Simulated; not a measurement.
```xyz
14
Lattice="9.480 0.000 0.000 0.000 3.160 0.000 0.000 0.000 23.320" Properties=species:S:1:pos:R:3 subject="Simulated STM of W(100)-(3x1) missing row" method="plane-wave DFT, PBE, built-in PAW; Tersoff-Hamann images (and 3 further levels or steps)" program="unnamed code" settings_of_one_run="cutoff 420 eV, 8×20×1 k-mesh, Fermi-Dirac occupations, smearing width 0.05 eV, surface W(100)-(3x1) missing row, biases (-0.1, -0.5, -1, 0.1, 0.5, 1) V, heights (2.5, 4) Å, PAW set soft 2" cost="6 runs, 14 min in all on 4 threads of Intel Xeon Platinum 8488C (Sapphire Rapids), shared host (the runs of this entry)" notes="The program’s warnings: xc potential rough in thin density. Windows of 0.1 eV or less hold few states of the mesh, so their images are sensitive to sampling. The in-plane cell was held at the value typed in, not relaxed. Spin-orbit coupling is left out, which matters for the bands of elements this heavy." work_function="4.08 eV" filled_states_sample_bias_minus_0p1_v_setpoint_the_mean_density_at_4_a="corrugation 1.9 Å, highest over W" filled_states_sample_bias_minus_0p5_v_setpoint_the_mean_density_at_4_a="corrugation 1.7 Å, highest 1.6 Å off the nearest upper atom (W)" filled_states_sample_bias_minus_1_v_setpoint_the_mean_density_at_4_a="corrugation 1.3 Å, highest over W" empty_states_sample_bias_plus_0p1_v_setpoint_the_mean_density_at_4_a="corrugation 1.1 Å, highest 1.6 Å off the nearest upper atom (W)" empty_states_sample_bias_plus_0p5_v_setpoint_the_mean_density_at_4_a="corrugation 1.2 Å, highest 1.6 Å off the nearest upper atom (W)" empty_states_sample_bias_plus_1_v_setpoint_the_mean_density_at_4_a="corrugation 1.3 Å, highest 1.6 Å off the nearest upper atom (W)"
W     0.000    0.000    8.500
W     3.160    0.000    8.500
W     6.320    0.000    8.500
W     1.580    1.580   10.080
W     4.740    1.580   10.080
W     7.900    1.580   10.080
W    -0.012    0.000   11.659
W     3.172    0.000   11.659
W     6.320    0.000   11.711
W     1.580    1.580   13.282
W     4.715    1.580   13.289
W     7.925    1.580   13.289
W    -0.024    0.000   14.669
W     3.184    0.000   14.669
```

[Logs are printed without paths, hosts, clocks, repeated set-up lines and the standing remarks that a program may print on its own settings, such as how far it seeks lower states.]

[Hosts, paths, dates, database ids (printed as entryN), source tags and the programs' standing remarks are cut or masked in the printed files.]
